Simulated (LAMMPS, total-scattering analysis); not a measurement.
# Bridging oxygens, network connectivity and Qⁿ classes in the glass 80 SiO₂ – 20 Li₂O

## What is wanted

Lithia added to silica cuts Si–O–Si links. The number of links left bears on how the melt flows, how the glass resists water and where the lithium ions sit. This memo obtains that number from the composition, estimates how the cuts are shared among the tetrahedra, and tests both against a simulated glass. A tetrahedron with $n$ bridging corners is called Q$^n$.

| quantity | symbol | value | unit | origin |
| --- | --- | --- | --- | --- |
| atoms of Si in the cell | $N_{Si}$ | 159 | – | from the composition of the simulated cell |
| atoms of O in the cell | $N_{O}$ | 359 | – | from the composition of the simulated cell |
| share of free oxygens | $f_0$ | 0 | % | computed [1] |
| share of oxygens with three formers | $f_3$ | 0 | % | computed [1] |

[1] Computed: LAMMPS, classical molecular dynamics, Morse and Coulomb pair potential with partial charges (Pedone and co-workers, 2006).

The atom counts describe a simulation cell. Charge neutrality requires $2N_{O}-4N_{Si}$ lithium ions in it, which is also the number of non-bridging oxygens found below.

## Counting the bridges

Assume that every silicon binds four oxygens, and that every oxygen binds either two silicons (bridging) or one (non-bridging). With $T=N_{Si}=159$ tetrahedra,

$$N_{BO}+N_{NBO}=N_{O},\qquad 2N_{BO}+N_{NBO}=4T .$$

Eliminating the bridging oxygens gives

$$N_{NBO}=2N_{O}-4T=2\times359-4\times159=82 .$$

The remaining $359-82=277$ oxygens bridge two tetrahedra. The non-bridging share is

$$f_{NBO}=\frac{82}{359}=22.8\ \%,$$

and the mean number of bridges per tetrahedron follows from

$$\frac{N_{NBO}}{T}=\frac{82}{159}=0.516,\qquad \bar n=4-0.516=3.48 .$$

Free oxygens, bound to no silicon, and triclusters, bound to three, would change the bond count to $N_1+2N_0-N_3=2N_{O}-4T$, where the subscript is the number of silicons bound. As shares of all oxygens,

$$f_1'=f_{NBO}-2f_0+f_3=22.8-2\times0+0=22.8\ \% .$$

The simulated glass has neither species, so the correction vanishes.

Oxygens by number of formers bound, simulated glass (computed: LAMMPS, classical molecular dynamics, Morse and Coulomb pair potential with partial charges (Pedone and co-workers, 2006)):

| formers bound | share (%) |
| --- | --- |
| 0 | 0 |
| 1 | 22.8 |
| 2 | 77.2 |
| 3 or more | 0 |

## Spreading the cuts over the tetrahedra

The composition fixes $\bar n$ but not the classes. Two models give reference cases.

If each corner bridges independently, the probability is $p=\bar n/4=3.48/4=0.870$, and the binomial law gives

$$Q^4_{rand}=p^4=0.870^4=57.3\ \% .$$

If non-bridging oxygens avoid sharing a tetrahedron, only Q³ and Q⁴ occur, and

$$Q^4_{bin}=\bar n-3=3.48-3=0.480=48.0\ \% .$$

The second value is also a floor. Writing $\bar n$ as the average over all classes and subtracting 3 gives, for any distribution,

$$Q^4=(\bar n-3)+Q^2+2Q^1+3Q^0 .$$

Every Q² tetrahedron must therefore be paid for by an extra Q⁴. The random value is not a ceiling.

Qⁿ classes over all tetrahedra, simulated glass (computed: LAMMPS, classical molecular dynamics, Morse and Coulomb pair potential with partial charges (Pedone and co-workers, 2006)):

| n | share (%) |
| --- | --- |
| 0 | 0 |
| 1 | 0 |
| 2 | 5.80 |
| 3 | 39.8 |
| 4 | 54.3 |

## Is the network rigid?

An atom with $r\ge2$ bonds contributes $r/2$ stretching and $2r-3$ angular constraints: 7 for silicon and 2 for a bridging oxygen. A non-bridging oxygen has no bond angle and contributes only ½. Per network atom, with lithium left out,

$$n_c=\frac{7\times159+2\times277+82/2}{159+359}=\frac{1667+41}{518}=3.30 .$$

This exceeds the threshold of three, the number of degrees of freedom of an atom. The verdict depends on the Si–O–Si angle being a real constraint, and in silicates that angle is soft and widely spread. Dropping it removes one constraint per bridging oxygen, about 0.5 per network atom, and puts the network below the threshold. The count therefore does not settle whether this glass is rigid.

## Comparison with the simulated glass

The reference is a melt-quench run with a fitted classical pair potential. It is neither an electronic-structure calculation nor a measurement.

| quantity | by hand | reference | unit | hand value less reference |
| --- | --- | --- | --- | --- |
| share of non-bridging oxygens | 22.8 | 22.8 (a) | % | 0 |
| the same with free oxygens and triclusters counted | 22.8 | 22.8 (a) | % | 0 |
| mean number of bridges | 3.48 | 3.48 (a) | – | 0 |
| share of Q4, random model | 57.3 | 54.3 (a) | % | +3.0 |
| share of Q4, two-class model | 48.0 | 54.3 (a) | % | −6.30 |

(a) Full calculation, as in [1].

The agreement in the non-bridging share and in $\bar n$ is bookkeeping. Once silicon is four-coordinated on average and free oxygens and triclusters are absent, no other value is possible. The run thus supports those premises, within its potential and its distance cutoffs for a bond. Five- or six-coordinated silicon would break the count, but in the run almost every silicon has four oxygen neighbours.

The Q⁴ share is a real test. The two-class model is too low by 6.30 percentage points, and the floor relation shows why: the simulated glass contains 5.80 % Q², which that model forbids. Adding this to the floor gives about 54 %, which is the simulated share to within the rounding of $\bar n$.

The random model is too high by 3.0 points. The cell holds only about nine Q² tetrahedra, so counting scatter is about three of them, or roughly 2 points. Because Q⁴ moves with Q², it carries the same scatter. A single quenched network of this size cannot separate a fully random spread from one with mild avoidance.

## Answer and its doubt

In this cell 277 of 359 oxygens bridge, and a tetrahedron has 3.48 bridges on average. The simulation bears this counting out. For Q⁴, the firm statement is a floor of 48.0 %; the simulation gives 54.3 %, near the random estimate.

A laboratory glass may differ in its classes. Simulated quenches are extremely fast and freeze in the disorder of a hot melt, so slower cooling should allow more ordering and fewer Q². Lithium silicate glasses of this composition also tend to separate into silica-rich and lithia-rich regions. One value of $p$ then no longer describes the glass, and if the cuts are random within each region, Q⁴ rises above the single-$p$ value, because $p^4$ curves upward.

Silicon-29 nuclear magnetic resonance on the actual glass would measure the classes, and small-angle scattering would reveal separation. On the computing side, several larger cells quenched at different rates would reduce the scatter and show the trend with cooling.

## The limiting input

For the connectivity, the limiting input is the lithia content. With mole fraction $x$ of Li₂O there are $2x$ non-bridging oxygens for $1-x$ silicons, so

$$\bar n=4-\frac{2x}{1-x},\qquad \frac{d\bar n}{dx}=-\frac{2}{(1-x)^2}\approx-3 .$$

One mole per cent more lithia lowers $\bar n$ by about 0.03, the Q⁴ floor by about 3 points and the random value by about 2. The cell itself is about half a mole per cent richer in lithia than the nominal glass, for which $\bar n$ is 3.5 and the floor 50 %. A glass that was batched but not analysed could easily be off by as much. For the Q⁴ share, the unknown spread over classes matters more than this error in composition.

Measured cost of a run of the study that this comes from (LAMMPS, dynamics of 19603 steps in all, Li82Si159O359, 600 atoms): 48 s on 1 thread of Arm Neoverse V2, shared host.
